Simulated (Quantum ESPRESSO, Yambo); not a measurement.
# Excitons of BP (honeycomb monolayer): kernels and approximations, part 3 of 4

Aim: the absorption spectrum of BP (honeycomb monolayer) with electron-hole interaction, and what each part of the kernel does.

Quantum ESPRESSO 7.5 and Yambo 5.3.0; PBE and many-body steps on it, plane waves. Known limits of the many-body steps: not at the basis limit; bindings not settled in the k mesh.

So far. Step 10 (Finite momentum (q 3)): The lowest state lies at 2.360 eV.

**12. Kernel block larger than the screening**

Level of this step: Bethe-Salpeter equation on PBE with a scissors shift, plane waves, norm-conserving pseudopotentials (Yambo).

File bse9.in:

```
optics
bss
bse
em1s
dipoles
rim_cut
rim_w
RandQpts= 3000000
RandGvec= 100 RL
CUTGeo= "slab z"
RandGvecW= 9 RL
Chimod= "HARTREE"
BSKmod= "SEX"
BSEmod= "resonant"
BSSmod= "d"
BSENGexx= 30 Ry
BSENGBlk= 30 Ry
% BSEQptR
 1 | 1 |
%
% BSEBands
 3 | 7 |
%
% BEnRange
 0 | 5 | eV
%
% BDmRange
 0.1 | 0.1 | eV
%
BEnSteps= 101
% BLongDir
 1 | 0 | 0 |
%
% BndsRnXs
 1 | 57 |
%
NGsBlkXs= 6 Ry
% LongDrXs
 1 | 1 | 0 |
%
% KfnQP_E
 1.024 | 1.0 | 1.0 |
%
WRbsWF
```

On the command line:

```sh
$ OMP_NUM_THREADS=1 mpirun -n 4 yambo -F bse9.in -J bse9,bse2_W -C bse9 > bse9.log
```

Output:

```text
 Yambo, version 5.3.0

 [02] CORE Variables Setup
 =========================

  [... cell, symmetries and grids as in the set-up ...]

  [02.05] Energies & Occupations
  ==============================

  [X] === General ===
  [X] Electronic Temperature                        :  0.000000  0.000000 [eV K]
  [X] Bosonic    Temperature                        :  0.000000  0.000000 [eV K]
  [X] Finite Temperature mode                       : no
  [X] El. density                                   :  0.63916E+23 [cm-3]
  [X] Fermi Level                                   : -2.490705 [eV]

  [X] === Gaps and Widths ===
  [X] Conduction Band Min                           :  0.898596 [eV]
  [X] Valence Band Max                              :  0.000000 [eV]
  [X] Filled Bands                                  :   4
  [X] Empty Bands                                   :    5  119
  [X] Direct Gap                                    :  0.898596 [eV]
  [X] Direct Gap localized at k                     :  12
  [X] Indirect Gap                                  :  0.898596 [eV]
  [X] Indirect Gap between kpts                     :  12  12
  [X] Last valence band width                       :  2.750236 [eV]
  [X] 1st conduction band width                     :  3.404645 [eV]

 [03] Transferred momenta grid and indexing
 ==========================================

 IBZ Q-points                                      :  12
 BZ  Q-points                                      :   81

 K/Q-points units:
 rlu = crystal or reduced units; cc = cartesian coordinates; iku = interal k-units

 Q [ 1]         [rlu]:  0.000000  0.000000  0.000000
 Q [ 2]         [rlu]:  0.21098E-17  0.11111       0.0000
 Q [ 3]         [rlu]:  0.42196E-17  0.22222       0.0000
[...]
[K+QP] Bosonic    Temperature                     :  0.000000  0.000000 [eV K]
  [K+QP] Finite Temperature mode                    : no
  [K+QP] El. density                                :  0.63916E+23 [cm-3]
  [K+QP] Fermi Level                                :  0.000000 [eV]

  [K+QP] === Gaps and Widths ===
  [K+QP] Conduction Band Min                        :  1.922596 [eV]
  [K+QP] Valence Band Max                           :  0.000000 [eV]
  [K+QP] Filled Bands                               :   4
  [K+QP] Empty Bands                                :    5  119
  [K+QP] Direct Gap                                 :  1.922596 [eV]
  [K+QP] Direct Gap localized at k                  :  12
  [K+QP] Indirect Gap                               :  1.922596 [eV]
  [K+QP] Indirect Gap between kpts                  :  12  12
  [K+QP] Last valence band width                    :  2.750236 [eV]
  [K+QP] 1st conduction band width                  :  3.404645 [eV]

  [coarse-grid] Minimum Bare Gap        [ev]:  0.898596
  [coarse-grid] Minimum Gap Correction  [ev]:  1.024000

  Eqp @ K [ 1]
  -13.68544  -4.13785  -1.66564  -1.66564   4.78202   5.68013   5.68013   6.09904
  Eqp @ K [ 2]
  -13.49835  -3.93461  -2.56911  -2.00883   4.97889   5.38360   6.33097   6.42164
  Eqp @ K [ 3]
  -12.94703  -4.45976  -3.33437  -2.68954   4.70386   5.74477   6.66276   7.06142
[...]
Eqp @ K [ 8]
  -11.45003  -7.27751  -4.16962  -1.67762   3.54484   4.98292   7.72864   8.91618
  Eqp @ K [ 9]
  -10.79020  -8.22616  -4.35644  -0.89914   2.47600   4.85511   8.96404   9.37051

 [07] Dipoles
 ============

  [07.01] Setup: observables and procedures
  =========================================

  [WARNING] [r,Vnl^pseudo] included in position and velocity dipoles.

  [WARNING] In case H contains other non local terms, these are neglected

 [08] Static Dielectric Matrix
 =============================

 [09] Bethe Salpeter Equation driver
 ===================================

[ERROR] STOP signal received while in[09.01.05.02] Screened interaction header I/O
[ERROR] Using screening with less G than Weh interaction
```

The run stopped with an error.

The program's words: [ERROR] STOP signal received while in[09.01.05.02] Screened interaction header I/O [ERROR] Using screening with less G than Weh interaction

The fault put into this input: kernel block larger than the screening.

**13. Empty states on the mesh, 12×12×1 mesh, 33 bands**

This step: Quantum ESPRESSO 7.5; DFT, PBE, plane waves, norm-conserving pseudopotentials.

File pw.in:

```
&control
  calculation = 'nscf'
  prefix = 'x'
  outdir = 'o'
  pseudo_dir = 'pseudo'
/
&system
  ibrav = 0
  nat = 2
  ntyp = 2
  ecutwfc = 68.0
  nbnd = 33
  force_symmorphic = .true.
/
&electrons
  conv_thr = 1e-9
  electron_maxstep = 80
  diago_full_acc = .true.
  diago_thr_init = 5e-6
/
ATOMIC_SPECIES
  B 10.81 B.upf
  P 30.974 P.upf
CELL_PARAMETERS angstrom
  3.2130031113 0.0000000002 0.0000000000
  -1.6065015558 2.7825423167 0.0000000000
  0.0000000000 0.0000000000 14.0000000000
ATOMIC_POSITIONS crystal
  B 0.3333333333 0.6666666667 0.5000000000
  P 0.6666666667 0.3333333333 0.5000000000
K_POINTS automatic
  12 12 1 0 0 0
```

On the command line:

```sh
$ OMP_NUM_THREADS=1 mpirun -n 4 pw.x -nk 4 -in pw.in > pw.out
```

Output:

```text
[banner, memory and clock lines left out]
Program PWSCF v.7.5 starts

     Atomic positions and unit cell read from directory:
     o/x.save/

     Message from routine setup:
     using ibrav=0 with symmetry is DISCOURAGED, use correct ibrav instead

     G-vector sticks info

     bravais-lattice index     =            0
     lattice parameter (alat)  =       6.0717  a.u.
     unit-cell volume          =     844.6515 (a.u.)^3
     number of atoms/cell      =            2
     number of atomic types    =            2
     number of electrons       =         8.00
[...]
11.0851  11.1306  15.9254  16.6379  16.6379  17.3054  18.5727  20.0272
[...]
22.3729

          k =-0.0000 0.0962 0.0000 (  7931 PWs)   bands (ev):

[...]
22.0983

          k =-0.0000 0.1925 0.0000 (  7968 PWs)   bands (ev):

[...]
11.5068  12.3044  14.9968  15.3624  16.2464  16.6397  17.5910  17.7224
    17.7357  18.1331  18.4426  18.9153  19.6235  19.7575  19.8198  19.9211
    20.0817

          k =-0.0000 0.2887 0.0000 (  8002 PWs)   bands (ev):

     [... further k-points ...]

     highest occupied, lowest unoccupied level (ev):    -2.4907   -1.5921

     XML data file, pseudopotentials, collected wavefunctions
```

Elapsed: 10 s, on 4 MPI ranks; peak memory 0.38 GiB; 40 s of CPU time.

Numbers from this step:

```yaml
gap: 0.8986 eV
k_of_the_valence_top: 0.3333, 0.3333, 0
k_of_the_conduction_bottom: 0.3333, 0.3333, 0
least_direct_gap: 0.8986 eV
k_points_computed: 19
lowest_point_of_the_top_converged_band_above_the_valence_top: 21.66 eV
```

On this mesh the gap is 0.899 eV.

**14. Conversion and set-up**

This step: Yambo 5.3.0; conversion and set-up on PBE, plane waves, norm-conserving pseudopotentials.

On the command line:

```sh
$ (cd o/x.save; p2y > p2y.log; mv SAVE ../..); yambo > setup.log
```

Output:

```text
 Yambo, version 5.3.0

 [02] CORE Variables Setup
 =========================

  [02.01] Unit cells
  ==================

  Cell kind             :  HCP
  Atoms in the cell     :  B  P
  number of B  atoms    :  1
  number of P  atoms    :  1

  List of atomic masses
  Mass of B     :  10.81000
  Mass of P     :  30.97400

  List of atomic coordinates    : [cc]
  B1       : -0.49256E-09   3.5055       13.228      order 1
  P1       :   3.03585   1.75275  13.22808  order 2

  Alat factors          :   6.07170   5.25824  26.45617 [a.u.]
  Direct lattice volume :  844.6515 [a.u.]
[...]
rlu = crystal or reduced units; cc = cartesian coordinates; iku = interal k-units

 Q [ 1]         [rlu]:  0.000000  0.000000  0.000000
 Q [ 2]         [rlu]:  0.15824E-17  0.83333E-01   0.0000
 Q [ 3]         [rlu]:  0.31647E-17  0.16667       0.0000
[...]
Q [ 8]         [rlu]:  0.083333  0.083333  0.000000
 Q [ 9]         [rlu]:  0.083333  0.166667  0.000000
 Q [10]         [rlu]:  0.083333  0.250000  0.000000
     [... 7 further rows ...]
 Q [18]         [rlu]:  0.250000  0.333333  0.000000
 Q [19]         [rlu]:  0.333333  0.333333  0.000000

  [03.01] X indexes
  =================

   [03.01.01] Sigma indexes
   ========================

 [06] Game Over & Game summary
```

**15. k mesh (12×12×1)**

This step: Bethe-Salpeter equation on PBE with a scissors shift, plane waves, norm-conserving pseudopotentials.

File bse10.in:

```
optics
bss
bse
em1s
dipoles
rim_cut
rim_w
RandQpts= 3000000
RandGvec= 100 RL
CUTGeo= "slab z"
RandGvecW= 9 RL
Chimod= "HARTREE"
BSKmod= "SEX"
BSEmod= "resonant"
BSSmod= "d"
BSENGexx= 30 Ry
BSENGBlk= 4 Ry
% BSEQptR
 1 | 1 |
%
% BSEBands
 3 | 7 |
%
% BEnRange
 0 | 6 | eV
%
% BDmRange
 0.1 | 0.1 | eV
%
BEnSteps= 121
% BLongDir
 1 | 0 | 0 |
%
% BndsRnXs
 1 | 33 |
%
NGsBlkXs= 4 Ry
% LongDrXs
 1 | 1 | 0 |
%
% KfnQP_E
 1.024 | 1.0 | 1.0 |
%
WRbsWF
```

On the command line:

```sh
$ OMP_NUM_THREADS=1 mpirun -n 4 yambo -F bse10.in -J bse10 -C bse10 > bse10.log
```

Output:

```text
 Yambo, version 5.3.0

 [02] CORE Variables Setup
 =========================

  [... cell, symmetries and grids as in the set-up ...]

  [02.05] Energies & Occupations
  ==============================

  [X] === General ===
  [X] Electronic Temperature                        :  0.000000  0.000000 [eV K]
  [X] Bosonic    Temperature                        :  0.000000  0.000000 [eV K]
  [X] Finite Temperature mode                       : no
  [X] El. density                                   :  0.63916E+23 [cm-3]
[...]
< -Wc [G = 5,G`=0] > 0.323796E-4  0.00000 * < -Wc [G = 6,G`=0] >-0.142944E-4  0.00000
     < -Wc [G = 7,G`=0] >-0.142944E-4  0.00000 * < -Wc [G = 8,G`=0] >-0.189012E-5  0.00000
     < -Wc [G = 9,G`=0] >-0.189012E-5  0.00000

    [09.01.05.04] Screened interaction header I/O
    =============================================

    [09.01.05.05] Main kernel loop
    ==============================

    [09.01.05.06] Wave-Function Phases
    ==================================

    [BSE] WF phases found       :  87.54386 [o/o]

   [09.01.06] BSE solver(s) @q1
   ============================

   [09.01.07] Diago Solver @q1
   ===========================

 [12] Game Over & Game summary
```

Numbers from this step:

| Item | Value |
| --- | --- |
| transitions in the window | 864 |
| direct gap of the transition levels | 1.923 eV |
| lowest state | 1.204 eV |
| first strong exciton (over a fiftieth of the strongest listed) | 1.204 eV |
| binding of the lowest state below the direct gap | 0.7188 eV |

The lowest state lies at 1.204 eV, 0.719 eV under the direct gap.

Sheet polarisability (bohr); field along x; broadening 0.1 eV; transition window only. Limits: finite bands, cutoff and mesh; exciton not shown settled in the k mesh. The Im polarisability of the sheet by photon energy; read off at these points:

| photon energy (eV) | BSE | no electron-hole interaction |
| --- | --- | --- |
| 0.00 | 0.284 | 0.112 |
| 0.15 | 0.352 | 0.126 |
| 0.30 | 0.453 | 0.145 |
| 0.50 | 0.687 | 0.177 |
| 0.65 | 1.03 | 0.210 |
| 0.80 | 1.76 | 0.255 |
| 0.95 | 3.83 | 0.319 |
| 1.15 | 20.8 | 0.460 |
| 1.20 | 26.8 | 0.512 |
| 1.30 | 14.3 | 0.653 |
| 1.45 | 4.58 | 1.03 |
| 1.60 | 2.95 | 1.95 |
| 1.80 | 4.37 | 8.19 |
| 1.95 | 12.8 | 18.8 |
| 2.05 | 22.9 | 8.00 |
| 2.10 | 19.3 | 5.27 |
| 2.25 | 9.94 | 2.39 |
| 2.40 | 12.5 | 1.94 |
| 2.45 | 11.5 | 2.01 |
| 2.60 | 5.33 | 3.10 |
| 2.75 | 9.24 | 8.41 |
| 2.80 | 9.82 | 13.2 |
| 2.90 | 5.35 | 18.0 |
| 3.10 | 4.10 | 14.6 |
| 3.25 | 1.63 | 7.20 |
| 3.40 | 1.21 | 4.51 |
| 3.55 | 1.95 | 7.94 |
| 3.75 | 0.903 | 11.8 |
| 3.90 | 0.870 | 6.94 |
| 4.05 | 1.09 | 2.82 |
| 4.20 | 0.517 | 3.38 |
| 4.40 | 0.361 | 2.82 |
| 4.55 | 0.347 | 2.28 |
| 4.70 | 0.388 | 2.78 |
| 4.85 | 0.606 | 1.32 |
| 5.05 | 0.671 | 0.568 |
| 5.20 | 0.519 | 0.449 |
| 5.35 | 0.583 | 0.442 |
| 5.50 | 0.785 | 0.625 |
| 5.70 | 1.35 | 1.53 |
| 5.85 | 1.97 | 0.612 |
| 6.00 | 4.10 | 0.432 |

The window of bands is narrower than in the first exciton run, so this row is not like for like with it.

**16. Empty states on the mesh, 18×18×1 mesh, 33 bands**

This step: Quantum ESPRESSO 7.5; DFT, PBE, plane waves, norm-conserving pseudopotentials.

Edit pw.in of step 13 so:

```diff
@@ -31,2 +31,2 @@
 K_POINTS automatic
-  12 12 1 0 0 0
+  18 18 1 0 0 0
```

On the command line:

```sh
$ OMP_NUM_THREADS=1 mpirun -n 4 pw.x -nk 4 -in pw.in > pw.out
```

Output:

```text
[banner, memory and clock lines left out]
Program PWSCF v.7.5 starts

     Atomic positions and unit cell read from directory:
     o/x.save/

     Message from routine setup:
     using ibrav=0 with symmetry is DISCOURAGED, use correct ibrav instead

     G-vector sticks info

     bravais-lattice index     =            0
     lattice parameter (alat)  =       6.0717  a.u.
     unit-cell volume          =     844.6515 (a.u.)^3
     number of atoms/cell      =            2
     number of atomic types    =            2
     number of electrons       =         8.00
[...]
11.0851  11.1306  15.9254  16.6379  16.6379  17.3054  18.5727  20.0272
[...]
22.3729

          k =-0.0000 0.0642 0.0000 (  7925 PWs)   bands (ev):

[...]
21.6831

          k =-0.0000 0.1283 0.0000 (  7938 PWs)   bands (ev):

[...]
11.4172  11.5832  15.1944  16.6865  17.0725  17.4420  17.5149  18.1509
    18.4557  18.4923  19.1942  19.9499  20.3468  20.5271  20.6666  20.7135
    21.3623

          k =-0.0000 0.1925 0.0000 (  7968 PWs)   bands (ev):

     [... further k-points ...]

     highest occupied, lowest unoccupied level (ev):    -2.4907   -1.5921

     XML data file, pseudopotentials, collected wavefunctions
```

Elapsed: 19 s, on 4 MPI ranks; peak memory 0.38 GiB; 74 s of CPU time.

This step gave:

```
gap                                                           : 0.8986 eV
k of the valence top                                          : 0.3333, 0.3333, 0
k of the conduction bottom                                    : 0.3333, 0.3333, 0
least direct gap                                              : 0.8986 eV
k points computed                                             : 37
lowest point of the top converged band, above the valence top : 21.43 eV
```

On this mesh the gap is 0.899 eV.

**17. Conversion and set-up**

This step: Yambo 5.3.0; conversion and set-up on PBE, plane waves, norm-conserving pseudopotentials.

On the command line:

```sh
$ (cd o/x.save; p2y > p2y.log; mv SAVE ../..); yambo > setup.log
```

Output:

```text
 Yambo, version 5.3.0

 [02] CORE Variables Setup
 =========================

  [02.01] Unit cells
  ==================

  Cell kind             :  HCP
  Atoms in the cell     :  B  P
  number of B  atoms    :  1
  number of P  atoms    :  1

  List of atomic masses
  Mass of B     :  10.81000
  Mass of P     :  30.97400

  List of atomic coordinates    : [cc]
  B1       : -0.49256E-09   3.5055       13.228      order 1
  P1       :   3.03585   1.75275  13.22808  order 2

  Alat factors          :   6.07170   5.25824  26.45617 [a.u.]
  Direct lattice volume :  844.6515 [a.u.]
[...]
Q [ 1]         [rlu]:  0.000000  0.000000  0.000000
 Q [ 2]         [rlu]:  0.10549E-17  0.55556E-01   0.0000
 Q [ 3]         [rlu]:  0.21098E-17  0.11111       0.0000
[...]
Q [ 8]         [rlu]:  0.73843E-17  0.38889       0.0000
 Q [ 9]         [rlu]:  0.84392E-17  0.44444       0.0000
 Q [10]         [rlu]: -0.94941E-17 -0.50000       0.0000
     [... 25 further rows ...]
 Q [36]         [rlu]:  0.277778  0.333333  0.000000
 Q [37]         [rlu]:  0.333333  0.333333  0.000000

  [03.01] X indexes
  =================

   [03.01.01] Sigma indexes
   ========================

 [06] Game Over & Game summary
```

[end of part 3 of 4]

[Paths, hosts, dates, memory and timing lines, banners, echoed tables and standing remarks are left out of the program output.]

[Logs are printed without paths, hosts, clocks, repeated set-up lines and the standing remarks that a program may print on its own settings, such as how far it seeks lower states.]

[Runs of the session that timed out or met a known fault of the program may be left out.]

[Hosts, paths, dates, database ids (printed as entryN), source tags and the programs' standing remarks are cut or masked in the printed files.]
